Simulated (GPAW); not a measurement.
# 1T-SiSe2 monolayer: simulated STM images, part 2 of 2

Aim: Tersoff-Hamann images of 1T-SiSe2 monolayer at several biases.

GPAW 26.7.0; GPAW, PAW setups; layer in a repeated cell with vacuum, relaxation of atoms and in-plane cell (the session's first sound run).

So far. Step 2 (Relaxing the atoms): The relaxation lowered the energy of the cell by 3.82 eV (energies extrapolated to zero smearing; the optimiser's log prints free energies). The largest force left on a free atom is 8.6e-4 eV/Å.

## 3. The slab's potential (continued)

Level of this step: GPAW, PAW setups; slab in vacuum (GPAW).

Tip height over the top atom over a1 and a2. Sample bias 1.5 V, constant current at the mean current 3.5 Å over the top atom.

Ten even steps from '0' (3.25 Å) to '9' (3.69 Å):
```
333344455554443333
333333333333333333
433322222222333444
443221111122344454
543210000123455555
543210001234566666
653210012356677776
653210123567788877
653211235678899887
653222356789999987
643223467899999987
543334567899999876
543345678999999876
433345678999998765
433445678899887654
333455677888776554
333445667777665443
233445566666554433
```
Columns: a1 from 0 to 0.944; rows upwards: a2 from 0 to 0.944.

Local density of states summed over the bias window over a1 and a2. Sample bias 1.5 V, constant height 3.5 Å over the top atom.

Ten even steps from '_' (1.73 × 1e-6 arbitrary) to '@' (6.28 × 1e-6 arbitrary):
```
::::::::::----------------::::::::::
::::::::::::::::::::::::::::::::::::
::::::::::............::::::::::::::
--::::::....______....::::::--------
----::....________....::----========
==--::..__________..::--====++++++==
==--::..________..::--==++********++
==--::..______..::--==++**######**++
==--::........::--==**##%%%%%%%%##**
==--::......::--==**##%%@@@@@@%%##**
==--::::::::--==++##%%@@@@@@@@%%##++
==--::::::--==++**%%@@@@@@@@@@%%**++
--::::::::--==**##%%@@@@@@@@%%##**==
--::::::--==++**##%%@@@@@@%%##**++==
::::::::--==++**##%%%%%%%%##**++==--
::::::::--==++****######****++==--::
::::::::--====++++****++++====--::::
::::::::----==============----::::::
```
Columns: a1 from 0 to 0.944; rows upwards: a2 from 0 to 0.944.

The layer is gapped, so the Fermi level lies somewhere inside the gap, set by smearing and numerics, and these work functions are no property of the material; the band edges below the vacuum level are. The potential is flat to 2.2e-5 eV/Å where it is read, so the vacuum is wide enough.

## 4. A changed run

One more run, with changed settings.

File run.py:

```python
import json
import numpy as np
from ase import Atoms
from gpaw import GPAW, PW

slab = Atoms(
    ['Se', 'Si', 'Se'],
    positions=[
        [1.75537, 1.01346, 8.00000],
        [0.00000, -0.00000, 9.43834],
        [0.00000, 2.02693, 10.87669]],
    cell=[[3.51074, 0.0, 0.0], [-1.75537, 3.04039, 0.0], [0.0, 0.0, 18.8767]],
    pbc=[True, True, False])

slab.calc = GPAW(mode=PW(400), xc='PBE', kpts={'size': (9, 9, 1), 'gamma': True},
                 occupations={'name': 'fermi-dirac', 'width': 1.0}, nbands='200%',
                 convergence={'density': 1e-05}, maxiter=75,
                 poissonsolver={'dipolelayer': 'xy'},
                 symmetry={'tolerance': 1e-3}, txt='slab.txt')
result = {}
energy = slab.get_potential_energy()
fermi = slab.calc.get_fermi_level()
v = slab.calc.get_electrostatic_potential().mean((0, 1)) - fermi
n = slab.calc.get_pseudo_density().mean((0, 1))
L = slab.cell[2, 2]
z = np.arange(len(v)) * L / len(v)
low, high = slab.positions[:, 2].min(), slab.positions[:, 2].max()
below, above = np.interp([low - 5.8, high + 5.8], z, v)
slopes = [np.interp(x, z, np.gradient(v, z)) for x in (low - 5.8, high + 5.8)]
eps = np.array([[slab.calc.get_eigenvalues(k, s) for k in range(len(slab.calc.get_ibz_k_points()))]
                for s in range(slab.calc.get_number_of_spins())]) - fermi
top, bottom = eps[eps < 0].max(), eps[eps > 0].min()
dipole = slab.get_dipole_moment()[2]
print(f'energy {energy:.4f} eV, Fermi level {fermi:.4f} eV, dipole {dipole:.5f} e A')
print(f'potential 5.8 A off the faces, from the Fermi level: lower {below:.4f} eV, upper {above:.4f} eV')
print(f'slope of the potential there: lower {slopes[0]:.5f}, upper {slopes[1]:.5f} eV/A')
print(f'nearest levels on the mesh: {top:.4f} and {bottom:.4f} eV')
print('magnetic moment', round(slab.get_magnetic_moment(), 3))
result.update(energy=energy, fermi=fermi, dipole=dipole, below=below, above=above, slopes=slopes, edges=[top, bottom],
              z=z.tolist(), v=v.tolist(), n=n.tolist(), positions=slab.positions.tolist(),
              forces=slab.get_forces(apply_constraint=False).tolist(), moments=slab.get_magnetic_moments().tolist())
json.dump(result, open('result.json', 'w'))
```

Command:

```console
> OMP_NUM_THREADS=1 OPENBLAS_NUM_THREADS=1 python run.py
```

Output:

```text
energy -12.9923 eV, Fermi level -1.3504 eV, dipole 0.00001 e A
potential 5.8 A off the faces, from the Fermi level: lower 5.1598 eV, upper 5.1618 eV
slope of the potential there: lower -0.03459, upper 0.03459 eV/A
nearest levels on the mesh: -0.3350 and 0.2780 eV
magnetic moment 0.0
```

The job ended after 18 s (1 thread of Arm Neoverse V2, shared host; peak memory 0.18 GiB).

The run finished. A setting was moved off its sound value on purpose, so it serves as a test and not as the result.

The fault put into the input: a smearing of electronvolts (width = 1.0).

## 5. Outcome

| Property | Result |
| --- | --- |
| work function, both faces (Fermi level placed in the gap by the smearing) | 5.39 eV |
| ionisation energy from the upper face (highest filled level on the mesh) | 5.68 eV |
| electron affinity from the upper face (lowest empty Kohn-Sham level on the mesh) | 5.11 eV |
| dipole along the normal | 9.5e-6 e Å, near the numerical noise |
| corrugation at -2 V | 0.299 Å |
| corrugation at -1 V | 0.294 Å |
| corrugation at 1.5 V | 0.446 Å |

**Reading.** The corrugation at constant current is largest at 1.5 V, where the tip height varies by 0.45 Å over the cell. Negative sample bias images filled states, positive bias empty ones. The levels nearest the Fermi level on the mesh lie 0.566 eV apart, so the slab is gapped there: the smearing puts the Fermi level inside the gap, and from either face the ionisation energy is the work function plus 0.29 eV. Both are Kohn-Sham levels on the mesh, and semilocal gaps are too small, so the affinity tends to come out too large and the ionisation energy too small. The images are of Tersoff-Hamann type: an s-wave tip, no tip-sample forces, heights closer than in a microscope. Biases count from a Fermi level whose place in the gap is arbitrary, so only their reach past the band edges has a meaning. The layer's cell and atoms come from the relaxation; spin-orbit coupling and temperature are left out.

[Logs are printed without paths, hosts, clocks, repeated set-up lines and the standing remarks that a program may print on its own settings, such as how far it seeks lower states.]

[Hosts, paths, dates, database ids (printed as entryN), source tags and the programs' standing remarks are cut or masked in the printed files.]
